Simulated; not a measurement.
# 2H-VS2 monolayer in a perpendicular field, part 2 of 2

Wanted: the out-of-plane response of the 2H-VS2 monolayer. A positive field points along +c.

Plane-wave DFT, PBE+U-D4, built-in PAW.

So far. Step 8 (Single point, field 0.35 V/Å): The dipole is 0.0849 e·Å, and the gap 0.660 eV. Step 9 (Response, atoms held): The induced dipole is that of a conductor 5.04 Å thick.

### Step 10. Relaxing in the field, field 0.1 V/Å

This step: plane-wave DFT, PBE+U-D4, built-in PAW.

Now the atoms may follow the field. A weak field makes forces of meV/Å to tens of meV/Å, so the force tolerance is set well below the usual one.

Contents of input.yaml:

```yaml
crystal:
  lattice:
    - [3.1715954031, 0.0, 0.0]
    - [-1.5857977015, 2.7466821896, 0.0]
    - [0.0, 0.0, 20.9854589814]
  atoms:
    - { symbol: S, position: [0.3333333333, 0.6666666667, 0.4288683897], spin: -0.1 }
    - { symbol: V, position: [0.0, 0.0, 0.5], spin: 1.01 }
    - { symbol: S, position: [0.3333333333, 0.6666666667, 0.5711316103], spin: -0.1 }
magnetization:
  spin_polarized: true
kpoints:
  mp_grid: { grid: [12, 12, 1] }
hamiltonian:
  xc: pbe
  dispersion: d4
  hubbard: { sites: [{ species: V, l: d, u_eff: 2.0 }] }
scf:
  occupations: { method: fermi_dirac, width: 0.05 }
  convergence: { dr2_threshold: 1.0e-10 }
efield:
  axis: 3
  dipole_correction: true
  ramp_position: 0.97
  ramp_width: 0.06
  amplitude: 0.1
relax:
  f_tol: 0.001
  max_steps: 60
output:
  write_potential: true
  write_density: true
  volumetric_format: npy
```

Command:

```bash
$ dft run input.yaml --threads 2 --pin off --max-ram 3072MiB --backend cpu --events-out ev --progress --plain --runs-dir out
```

Wall time 2.8 min (2 threads of Arm Neoverse V1, shared host); peak memory 0.9 GiB; 5.4 min of CPU time.

No atom moved by 0.005 Å in the relaxation.

Numbers from this step:

```
site moments            : -0.1027, 1.005, -0.1026 μB
dipole along the normal : 0.02429 e·Å
```

The relaxation took 4 steps and lowered the energy by 1.6e-6 eV; the largest force on the free atoms ends at 2.3e-4 eV/Å.

The dipole is 0.0243 e·Å, and the gap on the mesh 0.661 eV.

### Step 11. Relaxing in the field, field -0.1 V/Å

The opposite sign, again from the field-free geometry; the difference of the two cancels what relaxes without a field.

Changes to input.yaml since step 10:

```diff
@@ -25,3 +25,3 @@
   ramp_width: 0.06
-  amplitude: 0.1
+  amplitude: -0.1
 relax:
```

Wall time 2.8 min (2 threads); peak memory 0.9 GiB.

Hardly anything moved in the relaxation; the energy changed by under 0.2 meV an atom.

Numbers from this step:

| Quantity | Value |
| --- | --- |
| site moments | -0.1026, 1.005, -0.1027 μB |
| dipole along the normal | -0.02429 e·Å |

The relaxation took 4 steps and lowered the energy by 1.6e-6 eV; the largest force on the free atoms ends at 2.3e-4 eV/Å.

The dipole is -0.0243 e·Å, and the gap on the mesh 0.661 eV.

### Step 12. Response, atoms relaxed

This step: plane-wave DFT, PBE+U-D4, built-in PAW; response to a field along the normal, atoms relaxed.

The same analysis on the two relaxed runs holds the ionic part too; their mesh is coarser, so small differences from the held value can come from that.

Numbers from this step:

| Property | Result |
| --- | --- |
| equivalent conductor thickness p/(ε₀AE) | 5.045 Å |
| distance between the outer atoms | 2.986 Å |

The dipole of the cell by applied field:

| applied field (V/Å) | dipole of the cell (e·Å) |
| --- | --- |
| -0.1000 | -0.0243 |
| 0.1000 | 0.0243 |

The total moment stays at 1.000 μB for applied field from -0.1 to 0.1 V/Å.

Local field over the applied field, running mean. From the potentials at -0.1 and 0.1 V/Å; running mean over 2.5 Å. Table of local field over applied field by z:

z (Å), local field over applied field and a bar:
```
     4.08      1.000 ##############################
     4.52      0.999 ##############################
     4.95      0.997 ##############################
     5.39      0.992 ##############################
     5.83      0.980 #############################
     6.27      0.951 #############################
     6.70      0.886 ###########################
     7.14      0.772 #######################
     7.58      0.635 ###################
     8.02      0.489 ###############
     8.45      0.345 ##########
     8.89      0.197 ######
     9.33      0.099 ###
     9.76      0.043 #
    10.20      0.010 
    10.78      0.010 
    11.22      0.043 #
    11.66      0.099 ###
    12.10      0.197 ######
    12.53      0.345 ##########
    12.97      0.489 ###############
    13.41      0.635 ###################
    13.84      0.772 #######################
    14.28      0.886 ###########################
    14.72      0.951 #############################
    15.16      0.980 #############################
    15.59      0.992 ##############################
    16.03      0.997 ##############################
    16.47      0.999 ##############################
    16.91      1.000 ##############################
```

Electrons, planar mean, per unit field. The induced electron density by z:

z (Å), induced electron density (e/Å³ per V/Å) and a bar from the least value:
```
     4.08    0.00000 ###############
     4.37    0.00000 ###############
     4.81    0.00001 ###############
     5.10    0.00002 ###############
     5.54    0.00004 ###############
     5.83    0.00009 ###############
     6.12    0.00017 ###############
     6.56    0.00042 ################
     6.85    0.00076 #################
     7.14    0.00133 ###################
     7.58    0.00275 #######################
     7.87    0.00383 ##########################
     8.31    0.00374 #########################
     8.60    0.00179 ####################
     8.89    0.00067 #################
     9.33    0.00042 ################
     9.62   -0.00158 ###########
     9.91   -0.00546 
    10.35   -0.00428 ###
    10.64    0.00428 ###########################
    11.08    0.00546 ##############################
    11.37    0.00158 ###################
    11.66   -0.00042 ##############
    12.10   -0.00067 #############
    12.39   -0.00179 ##########
    12.68   -0.00374 #####
    13.12   -0.00383 ####
    13.41   -0.00275 #######
    13.84   -0.00133 ###########
    14.14   -0.00076 #############
    14.43   -0.00042 ##############
    14.86   -0.00017 ###############
    15.16   -0.00009 ###############
    15.45   -0.00004 ###############
    15.88   -0.00002 ###############
    16.18   -0.00001 ###############
    16.61    0.00000 ###############
    16.91    0.00000 ###############
```

The induced dipole is that of a conductor 5.04 Å thick.

### Step 13. Varying the input

This step: plane-wave DFT, PBE+U-D4, built-in PAW.

An input spoilt on purpose, to show how the run answers: it repeats the earlier run at 0.1 V/Å with efield.ramp_width from 0.06 to 0.9, and scf.max_iter set to 60.

input.yaml, the sections that differ from step 11:

```yaml
kpoints:
  mp_grid: { grid: [18, 18, 1] }
  band_path:
    path: [[0, 0, 0], [0.5, 0, 0], [0.33333333, 0.33333333, 0], [0, 0, 0]]
    npoints: 16
scf:
  occupations: { method: fermi_dirac, width: 0.05 }
  convergence: { dr2_threshold: 1.0e-10 }
  max_iter: 60
efield:
  axis: 3
  dipole_correction: true
  ramp_position: 0.97
  ramp_width: 0.9
  amplitude: 0.1
# crystal, magnetization, hamiltonian, output: as in step 11
# relax: removed
```

Wall time 0.66 s (2 threads); peak memory 0.36 GiB.

The program refused the input before any cycle.

The program's message: “Error: efield: ion 0 (S) at fractional coordinate 0.4289 along the field axis lies inside the sawtooth ramp with 2 of the planes that the density is read on at each end, [0.9561, 0.8839] — the ramp mu …”

The fault put into the input: a ramp so wide that it reaches the atoms.

### Step 14. A changed input

Another changed input: it repeats the earlier run at 0.1 V/Å with efield.ramp_width from 0.06 to 0.04 and efield.dipole_correction from true to false.

Changes to input.yaml since step 13:

```diff
@@ -23,8 +23,7 @@
   convergence: { dr2_threshold: 1.0e-10 }
-  max_iter: 60
 efield:
   axis: 3
-  dipole_correction: true
+  dipole_correction: false
   ramp_position: 0.97
-  ramp_width: 0.9
+  ramp_width: 0.04
   amplitude: 0.1
```

Elapsed: 4.5 min, on 2 threads; peak memory 1.4 GiB.

| quantity | this run | earlier run | difference |
| --- | --- | --- | --- |
| dipole along the normal (e·Å) | 0.03192 | 0.02426 | 0.0077 |
| gap along the path (eV) | 0.6607 | 0.6608 | -1.0e-4 |
| total moment (μB) | 1.0000 | 1.0000 | -9.3e-9 |

With the dipole correction off, the periodic images add a field of their own to the typed one.

What moves beyond 0.01 in its unit (for the dipole 0.5 % and 5e-5 e·Å): dipole along the normal (+0.00766 e·Å).

These numbers are not those of the isolated slab.

### Step 15. What came out

| Item | Value |
| --- | --- |
| gap without field | 0.661 eV |
| ionisation energy, upper face | 6.25 eV |
| electron affinity, upper face | 5.59 eV |
| equivalent conductor thickness, atoms held | 5.04 Å |
| equivalent conductor thickness, atoms relaxed | 5.04 Å |

What this shows: The induced dipole equals that of a perfect conductor 5.04 Å thick, while the outer atoms lie 2.99 Å apart; an out-of-plane ε follows only once a thickness t is chosen, by 1 − 1/ε = 5.04 Å / t. The gap stays within 0.01 eV of 0.66 eV over the fields run, up to 0.35 V/Å in size. Semilocal functionals give gaps that are too small, and excitons are not included. The magnetic order is the one reached from the typed start; other orders were not compared.

[Logs are printed without paths, hosts, clocks, repeated set-up lines and the standing remarks that a program may print on its own settings, such as how far it seeks lower states.]

[Hosts, paths, dates, database ids (printed as entryN), source tags and the programs' standing remarks are cut or masked in the printed files.]

[Maps of the electrostatic potential energy from the program leave out the sawtooth potential of an applied field or a dipole correction, so their vacuum need not be flat; planar profiles and work functions include it.]
